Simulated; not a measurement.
# Current across vacuum gaps: Re(0001) / 4.0 Å vacuum / Re(0001) and others

Wanted: the decay constant and apparent barrier from a series of gaps about Re(0001) / 4.0 Å vacuum / Re(0001).

Program: an electronic-structure code. Level of theory: plane-wave DFT, PBE, PAW files; density and current solved under bias between two reservoirs (Landauer), atoms on ideal sites; PAW set soft_1. Results are calculated unless marked as measured.

### Step 1. The starting structure

The cell holds 22 atoms: 22 Re. Cell: a = 2.761 Å, b = 2.761 Å, c = 62.582 Å, α = 90.0°, β = 90.0°, γ = 120.0°. It derives from Re. Regions: left lead, 11 atoms (11 Re); right lead, 11 atoms (11 Re). Vacuum lies along c.

### Step 2. Gap of 4.0 Å

The density is solved on a 8×8 mesh with one point along the slab's normal, since vacuum closes the cell; the transmission takes a finer 18×18 mesh, because tunnelling weighs small parts of the zone. The current is taken at 300 K, and the energy step of 0.036 eV resolves that Fermi function; the density is filled with the wider smearing of 0.1 eV, which the coarser mesh needs. The outer part of each lead acts as a reservoir.

input.yaml

```yaml
crystal:
  lattice:
    - [2.7608, 0.0, 0.0]
    - [-1.3804, 2.3909229348, 0.0]
    - [0.0, 0.0, 62.582]
  atoms:
    - { symbol: Re, position: [0.3333333333, 0.6666666667, 0.1118532485] }
    - { symbol: Re, position: [0.6666666667, 0.3333333333, 0.1474721166] }
    - { symbol: Re, position: [0.3333333333, 0.6666666667, 0.1830909846] }
    - { symbol: Re, position: [0.6666666667, 0.3333333333, 0.2187098527] }
    - { symbol: Re, position: [0.3333333333, 0.6666666667, 0.2543287207] }
    - { symbol: Re, position: [0.6666666667, 0.3333333333, 0.2899475888] }
    - { symbol: Re, position: [0.3333333333, 0.6666666667, 0.3255664568] }
    - { symbol: Re, position: [0.6666666667, 0.3333333333, 0.3611853249] }
    - { symbol: Re, position: [0.3333333333, 0.6666666667, 0.3968041929] }
    - { symbol: Re, position: [0.6666666667, 0.3333333333, 0.4324230609] }
    - { symbol: Re, position: [0.3333333333, 0.6666666667, 0.468041929] }
    - { symbol: Re, position: [0.3333333333, 0.6666666667, 0.531958071] }
    - { symbol: Re, position: [0.6666666667, 0.3333333333, 0.5675769391] }
    - { symbol: Re, position: [0.3333333333, 0.6666666667, 0.6031958071] }
    - { symbol: Re, position: [0.6666666667, 0.3333333333, 0.6388146751] }
    - { symbol: Re, position: [0.3333333333, 0.6666666667, 0.6744335432] }
    - { symbol: Re, position: [0.6666666667, 0.3333333333, 0.7100524112] }
    - { symbol: Re, position: [0.3333333333, 0.6666666667, 0.7456712793] }
    - { symbol: Re, position: [0.6666666667, 0.3333333333, 0.7812901473] }
    - { symbol: Re, position: [0.3333333333, 0.6666666667, 0.8169090154] }
    - { symbol: Re, position: [0.6666666667, 0.3333333333, 0.8525278834] }
    - { symbol: Re, position: [0.3333333333, 0.6666666667, 0.8881467515] }
kpoints:
  mp_grid: { grid: [8, 8, 1] }
hamiltonian:
  xc: pbe
  pseudopotentials: { kind: paw, paw: { folder: soft_1 } }
scf:
  occupations: { method: fermi_dirac, width: 0.1 }
  max_iter: 80
output:
  current_voltage:
    leads: [[4, 6], [15, 17]]
    bias: [0.4, 0.8]
    kmesh: [18, 18]
    de: 0.036
    electrode_ends: [10, 11]
  write_potential: true
  write_density: true
  volumetric_format: npy
  elf: true
```

Launch:

```bash
$ dft run input.yaml --threads 4 --pin off --max-ram 15360MiB --backend cpu --events-out ev --progress --plain --runs-dir out
```

Numbers of over 12 decimals in the logs are rounded to 6 here.

Log:

```text
Engine: dft, aarch64-unknown-linux-gnu
Pseudopotentials: kind: paw
Pseudopotential: Re, paw, valence charge 15, recommended cutoff 420 eV (normal), soft_1/Re.paw
Functional definition: PBE
  parameter kappa = 0.804
  parameter beta = 0.066725
  exchange = pbe_x(kappa = kappa, mu = beta*pi^2/3)
  correlation = pbe_c(beta = beta)
Crystal: 22 atoms, lattice volume = 413.095 Å³
Basis set: ecut = 420 eV, 8087 PW (Γ)
Bands: 198, of which v1, the nominal top of the filled ones, is band 165 counted from 1 (164 counted from 0)
Symmetry: 12 space group operations
Space group: P-6m2 (ITA 187), of the structure as read, at distance tolerance 7.4e-5 Å
k-points: 10 of 64 (time reversal used)
Non-local potential: Re, projectors of the file, l = 0: 3, l = 1: 2, l = 2: 2, l = 3: 1
PAW form: soft (Blöchl's): semilocal exchange-correlation on the pseudo side does not see the compensation charge
PAW one-centre angular grid: Re, 590 points (default); XC on 64 Gauss nodes
Initial density: superposition of atomic densities (neutral atoms: chi_scale 0, normalization atom)
Initial wavefunctions: pseudopotential atomic-orbital guess
Functional: x = pbe(κ = 0.804, μ = 0.219515), c = pbe(β = 0.066725)
SCF iter   1: F=—  HF=-239127.067821 eV  |F-HF|=—  |Δ(HF+E_count)|=         —  Δρ=5.90e-2  dr2=2.06e2  ethr=3.10e-3  ⟨swp⟩=7.4  Hψ=8129  notcnv=0  defer=6
preconditioner: auto → LDOS  [metal: Δε(μ)=0.003 eV  Ē_g=5.615 eV  σ=0.100 eV  W_gap=0.01  n_scr=58 (ndim 8)  ℏωp=22.7 eV  f_vac=0.172  D(μ)=13.90/eV (n_scr^D=48)  β→1.0]
SCF iter   2: F=—  HF=-239123.714630 eV  |F-HF|=—  |Δ(HF+E_count)|=    3.35e0  Δρ=4.14e-2  dr2=1.15e2  ethr=3.10e-3  ⟨swp⟩=3.5  Hψ=4921  notcnv=0  defer=69
SCF iter   3: F=—  HF=-239120.375539 eV  |F-HF|=—  |Δ(HF+E_count)|=    3.34e0  Δρ=7.53e-3  dr2=5.05e0  ethr=3.10e-3  ⟨swp⟩=3.6  Hψ=4028  notcnv=0  defer=66
SCF iter   4: F=—  HF=-239120.289248 eV  |F-HF|=—  |Δ(HF+E_count)|=   8.63e-2  Δρ=2.61e-3  dr2=7.71e-1  ethr=1.53e-3  ⟨swp⟩=2.0  Hψ=2652  notcnv=0  defer=66
SCF iter   5: F=—  HF=-239120.281122 eV  |F-HF|=—  |Δ(HF+E_count)|=   8.13e-3  Δρ=1.51e-3  dr2=4.10e-2  ethr=2.34e-4  ⟨swp⟩=1.9  Hψ=2655  notcnv=0  defer=66
SCF iter   6: F=—  HF=-239120.276953 eV  |F-HF|=—  |Δ(HF+E_count)|=   4.17e-3  Δρ=4.07e-4  dr2=1.22e-2  ethr=1.24e-5  ⟨swp⟩=2.7  Hψ=3049  notcnv=0  defer=66
SCF iter   7: F=—  HF=-239120.276887 eV  |F-HF|=—  |Δ(HF+E_count)|=   6.56e-5  Δρ=2.05e-4  dr2=1.57e-3  ethr=3.70e-6  ⟨swp⟩=1.9  Hψ=2494  notcnv=0  defer=66
SCF iter   8: F=—  HF=-239120.276929 eV  |F-HF|=—  |Δ(HF+E_count)|=   4.21e-5  Δρ=6.69e-5  dr2=4.33e-4  ethr=4.77e-7  ⟨swp⟩=2.0  Hψ=2690  notcnv=0  defer=66
SCF iter   9: F=—  HF=-239120.276931 eV  |F-HF|=—  |Δ(HF+E_count)|=   1.63e-6  Δρ=2.35e-5  dr2=1.33e-4  ethr=1.31e-7  ⟨swp⟩=1.6  Hψ=2153  notcnv=0  defer=66
SCF iter  10: F=—  HF=-239120.276938 eV  |F-HF|=—  |Δ(HF+E_count)|=   7.00e-6  Δρ=6.15e-6  dr2=7.71e-7  ethr=4.02e-8  ⟨swp⟩=1.6  Hψ=2192  notcnv=0  defer=66
SCF iter  11: F=—  HF=-239120.278089 eV  |F-HF|=—  |Δ(HF+E_count)|=   1.15e-3  Δρ=2.68e-6  dr2=6.68e-8  ethr=3.03e-11  ⟨swp⟩=10.0  Hψ=7282  notcnv=0
SCF iter  12: F=-239120.278089 eV  HF=-239120.278089 eV  |F-HF|=1.05e-8  |Δ(HF+E_count)|=   3.17e-9  Δρ=9.46e-7  dr2=1.52e-8  ethr=2.02e-11  ⟨swp⟩=1.0  Hψ=4956  notcnv=0
SCF 1 converged in 12 iterations: F = -239120.278089 eV  dr2 = 1.52e-8
  greatest PAW one-centre occupation: 1.000 electrons in one spin orbital (limit 2), on the Re atom at site 17 (counted from 0), in its partial waves of l = 0
bias +0 V, iteration  1: dr2 2.32e-1 eV, mean Fermi level 17.8605 eV
bias +0 V, iteration  2: dr2 2.16e-3 eV, mean Fermi level 17.8600 eV
bias +0 V, iteration  3: dr2 1.02e-3 eV, mean Fermi level 17.8609 eV
bias +0 V, iteration  4: dr2 3.24e-5 eV, mean Fermi level 17.8612 eV
bias +0 V, iteration  5: dr2 2.09e-6 eV, mean Fermi level 17.8615 eV
bias +0 V, iteration  6: dr2 1.88e-7 eV, mean Fermi level 17.8616 eV
bias +0 V, iteration  7: dr2 2.33e-8 eV, mean Fermi level 17.8617 eV
bias +0.4 V, iteration  1: dr2 2.83e2 eV, mean Fermi level 17.8672 eV
bias +0.4 V, iteration  2: dr2 4.19e1 eV, mean Fermi level 17.8559 eV
bias +0.4 V, iteration  3: dr2 5.49e-1 eV, mean Fermi level 17.8565 eV
bias +0.4 V, iteration  4: dr2 1.09e-2 eV, mean Fermi level 17.8562 eV
bias +0.4 V, iteration  5: dr2 7.23e-4 eV, mean Fermi level 17.8564 eV
bias +0.4 V, iteration  6: dr2 2.30e-4 eV, mean Fermi level 17.8565 eV
bias +0.4 V, iteration  7: dr2 1.04e-5 eV, mean Fermi level 17.8565 eV
bias +0.4 V, iteration  8: dr2 1.51e-6 eV, mean Fermi level 17.8565 eV
bias +0.4 V, iteration  9: dr2 1.49e-7 eV, mean Fermi level 17.8565 eV
bias +0.4 V, iteration 10: dr2 1.69e-8 eV, mean Fermi level 17.8565 eV
bias +0.8 V, iteration  1: dr2 7.91e-1 eV, mean Fermi level 17.8541 eV
bias +0.8 V, iteration  2: dr2 2.82e-1 eV, mean Fermi level 17.8557 eV
bias +0.8 V, iteration  3: dr2 1.96e-2 eV, mean Fermi level 17.8568 eV
bias +0.8 V, iteration  4: dr2 2.65e-4 eV, mean Fermi level 17.8571 eV
bias +0.8 V, iteration  5: dr2 1.75e-4 eV, mean Fermi level 17.8568 eV
bias +0.8 V, iteration  6: dr2 6.57e-6 eV, mean Fermi level 17.8568 eV
bias +0.8 V, iteration  7: dr2 1.68e-6 eV, mean Fermi level 17.8569 eV
bias +0.8 V, iteration  8: dr2 9.14e-8 eV, mean Fermi level 17.8569 eV
transmission: 152 of 1517 steps passed
transmission: 304 of 1517 steps passed
[...]
transmission: 1517 of 1517 steps passed
WARN: The output density's exchange-correlation potential varies sharply where the density is thin. Do not read a vacuum level from v_tot or v_xc, or from such a field of the output density. On a cell that repeats whose density bears no net charge and no dipole along the vacuum's axis use v_es (v_loc + v_h of the components); under efield.dipole_correction with no amplitude use v_es + v_field, which holds any externa [...]
SCF converged after 12 iterations
Free energy (F): -239120.278089 eV
Harris-Foulkes:  -239120.278089 eV  (|F-HF|=1.05e-8)
Internal energy: -239119.586621 eV  (E = F + TS)
E sigma→0 (E₀):  -239119.932355 eV
Entropy (-TS):   -0.691468 eV (-31.430 meV/atom)
Fermi energy:    17.853465 eV
--- Per-component energies (eV) ---
  E_band       = -3600.837090
  E_kinetic    = 11491.271510
  E_local      = -500793.461927  (includes V_loc(G=0)·N_el)
  E_nonlocal   = 1766.551738
  E_hartree    = 246820.808595
  E_xc         = -7837.291078
  E_vxc        = -6372.741513  (∫ρ·V_xc dr)
  E_paw        = -191501.211772  (= ΣΔE_a)
  E_vpaw       = -3334.001087  (= ΣTr[D̂ρ^β])
  E_aug_tail   = 0.001123  (compensation charges beyond the density's cutoff)
  E_ewald      = 200933.745190
  E_smearing   = -0.691468  (= −TS)
  E_closure    = 0.000000  (closes the sum)
  Σ components = -239120.278089   (vs F -239120.278089, Δ=0.00e0)
--- Band table (eV; the first three rows and the last of 10) ---
  k-point 0: bands = [... 161 lower, 16.7743, 16.7743, 16.9222, 16.9222, 16.9234, 16.9234, 17.0614, 17.0614, ... 29 higher]
  k-point 1: bands = [... 161 lower, 16.9131, 16.9143, 16.9794, 17.0131, 17.0666, 17.0684, 17.1007, 17.1304, ... 29 higher]
  k-point 2: bands = [... 161 lower, 17.2077, 17.4577, 17.4605, 17.7353, 17.7388, 17.8779, 18.0319, 18.0354, ... 29 higher]
  k-point 9: bands = [... 161 lower, 17.7093, 17.7976, 17.8078, 17.9979, 18.0123, 18.3714, 18.3947, 18.9548, ... 29 higher]
--- Current–voltage curve ---
  leads      : [4, 6] from 7.00 to 29.29 and [15, 17] from 33.29 to 55.58 Å, reservoirs outside 21.19 and 41.40
  electrodes : end at 29.29 and 33.29 Å
  density    : 298 bands, filled at a thermal energy of 1.000e-1 eV; current at 300 K
  bias (V)   current (A)   every other point   every other energy   edges, levels   drop (V)   electrons moved   misfit (meV)   iterations
        +0      0.0000e0            0.0000e0             0.0000e0        0.0000e0     +0.000            0.00e0           94.5   7
      +0.4     4.3249e-6           2.5678e-6            4.3084e-6       2.5196e-7     +0.336           8.74e-4          107.9   10
      +0.8     8.4924e-6           5.9887e-6            8.5039e-6       1.3264e-7     +0.704           5.67e-3          121.1   8
  At 0 V the conductance is 1.3366e-5 S, 2.0249e14 S/m².
```

Elapsed: 8.6 min, on 4 threads of Arm Neoverse V1, shared host; peak memory 3.2 GiB.

Reading the cycles: dr2 is the Hartree energy of the density residual (eV), the measure of convergence; HF is the Harris–Foulkes estimate of the energy, which meets the free energy F at convergence.

This step gave:

```yaml
free_energy: -239120.2781 eV
energy_at_zero_smearing: -239119.9324 eV
fermi_energy: 17.85 eV
conductance_at_0_v: 2.02e14 S/m²
conductance_at_0_v_per_cell: 0.1725 G₀
current_at_0p4_v: 4.32e-6 A
voltage_drop_at_0p4_v: 0.3364 V
current_at_0p8_v: 8.49e-6 A
voltage_drop_at_0p8_v: 0.7039 V
cell_area: 6.601 Å²
i_v_at_the_lowest_positive_bias_per_cell: 0.1395 G₀
```

Cell area 6.601 Å². The current through one cell, I by bias:

```csv
bias (V),"current through one cell, I (μA)"
0.000,0
0.400,4.32
0.800,8.49
```

Curves for up to five of the biases; the window between the two Fermi levels is ±V/2. Table of transmission per spin, zone mean by energy, zero at the mean Fermi level; read off at these points:

```
energy (eV)    0 V   0.4 V   0.8 V
     -0.684      -       -   0.129
     -0.648      -       -   0.123
     -0.576      -       -  0.0909
     -0.540      -       -   0.141
     -0.504      -       -   0.160
     -0.432      -   0.169   0.131
     -0.396      -   0.137   0.131
     -0.360      -   0.132   0.109
     -0.324      -   0.122   0.117
     -0.252  0.134   0.117   0.126
     -0.216  0.122   0.107   0.126
     -0.180  0.147  0.0947   0.132
     -0.108  0.169   0.120   0.171
     -0.072  0.187   0.145   0.201
     -0.036  0.154   0.142   0.160
      0.000  0.154   0.144   0.143
      0.036  0.171   0.150   0.123
      0.072  0.230   0.153   0.112
      0.108  0.231   0.170  0.0988
      0.180  0.233   0.146   0.126
      0.216  0.254   0.150   0.145
      0.252  0.266   0.184   0.147
      0.324      -   0.194   0.149
      0.360      -   0.209   0.156
      0.396      -   0.249   0.187
      0.432      -   0.241   0.201
      0.504      -       -   0.204
      0.540      -       -   0.195
      0.576      -       -   0.214
      0.648      -       -   0.231
      0.684      -       -   0.212
```

Open channels of the leads at 0 V, zone mean against energy, zero at the Fermi level:

```csv
energy (eV),channels left,channels right
-0.288,1.42,1.42
-0.252,1.36,1.36
-0.216,1.46,1.46
-0.180,1.45,1.45
-0.144,1.41,1.41
-0.108,1.23,1.23
-0.072,1.32,1.32
-0.036,1.28,1.28
0.000,1.28,1.28
0.036,1.33,1.33
0.072,1.35,1.35
0.108,1.30,1.30
0.144,1.30,1.30
0.180,1.31,1.31
0.216,1.36,1.36
0.252,1.32,1.32
0.288,1.38,1.38
```

The Hartree potential energy less that at 0 V, planar mean by z:

```csv
z (Å),0.4 V (eV),0.8 V (eV)
2,0.0724,0.150
4,0.149,0.304
6,0.196,0.397
8,0.194,0.394
10,0.194,0.395
12,0.193,0.393
14,0.192,0.389
16,0.185,0.382
18,0.178,0.371
20,0.170,0.356
22,0.161,0.339
24,0.156,0.331
26,0.140,0.305
28,0.141,0.303
30,0.115,0.302
32,0.00189,-0.0871
34,-0.101,-0.269
36,-0.141,-0.315
38,-0.154,-0.337
40,-0.164,-0.349
42,-0.186,-0.378
44,-0.185,-0.376
46,-0.190,-0.384
48,-0.200,-0.398
50,-0.203,-0.401
52,-0.204,-0.403
54,-0.205,-0.403
56,-0.205,-0.405
58,-0.179,-0.357
60,-0.106,-0.209
62,-0.0283,-0.0529
```

Electrostatic potential energy in the ca plane at fractional y = 0.667, with atoms of Re within 0.2 Å of it. With pseudopotentials it is smooth inside the atoms' cores, unlike the true potential.

Ten even steps from '0' (-57 eV) to '9' (23 eV), each cell a mean:
```
56899888998656799888998755789988999999999999
56899888998655799888998755789988999999999999
67898666898767898766788867898766789999999999
88986312689888997312589888898421479999999999
99984000489999985100279999996200168999999999
99984000489999985100279999996200168999999999
88986212589888987312489988997411379999999999
77898656898777898655789877898755789999999999
```
Columns run along c (16.0 Å, from fractional 0.71 to 0.97 of the cell; values clipped at the 3rd and 97th percentile), rows up along a (2.8 Å). Atoms in or near the plane, at fractional coordinates: Re at (0.75, 0.33), Re at (0.82, 0.33), Re at (0.89, 0.33).

ELF in the ca plane at fractional y = 0.667, with atoms of Re within 0.2 Å of it. It is the smooth field of the valence electrons, not physical close to the nuclei.

Ten even steps from '0' (0.00) to '9' (0.72), each cell a mean:
```
64345444443465345444453355335444555421000000
64345444543465345444453465335444555421000000
44443454344344344455344344344455433211000000
34544898545434554799635433454699732110000000
45546979745545645988845544554888951100000000
45546979745545645978845654554888951100000000
34545898545434544899635443454799832110000000
43443454344343353455344343354455433211000000
```
Columns run along c (16.0 Å, from fractional 0.71 to 0.97 of the cell), rows up along a (2.8 Å). Atoms in or near the plane, at fractional coordinates: Re at (0.75, 0.33), Re at (0.82, 0.33), Re at (0.89, 0.33).

Valence density in the ca plane at fractional y = 0.667, with atoms of Re within 0.2 Å of it. It is the smooth field of the valence electrons, not physical close to the nuclei.

Ten even steps from '0' (0.0 e/Å³) to '9' (6.9 e/Å³), each cell a mean:
```
21000000000121000000000122100000000000000000
21000000000121000000000122100000000000000000
11000121000111000111000011000111100000000000
00001464100000001365200000000256300000000000
00003898300000002799410000001599610000000000
00003898300000002799410000001599610000000000
00001575200000001466200000001366300000000000
10000121000011000121100011000122100000000000
```
Columns run along c (16.0 Å, from fractional 0.71 to 0.97 of the cell), rows up along a (2.8 Å). Atoms in or near the plane, at fractional coordinates: Re at (0.75, 0.33), Re at (0.82, 0.33), Re at (0.89, 0.33).

I/V at 0.4 V is 0.1395 G0 per cell.

By hand: at 0.8 V the transmission averages 0.139 per spin between −V/2 and V/2, so I ≈ G0 T V = 7.748×10⁻⁵ S × 0.139 × 0.8 V = 8.6e-6 A, against 8.5e-6 A from the program's sum.

(Part 1 of 2 ends here.)

[Logs are printed without paths, hosts, clocks, repeated set-up lines and the standing remarks that a program may print on its own settings, such as how far it seeks lower states.]

[Hosts, paths, dates, database ids (printed as entryN), source tags and the programs' standing remarks are cut or masked in the printed files.]
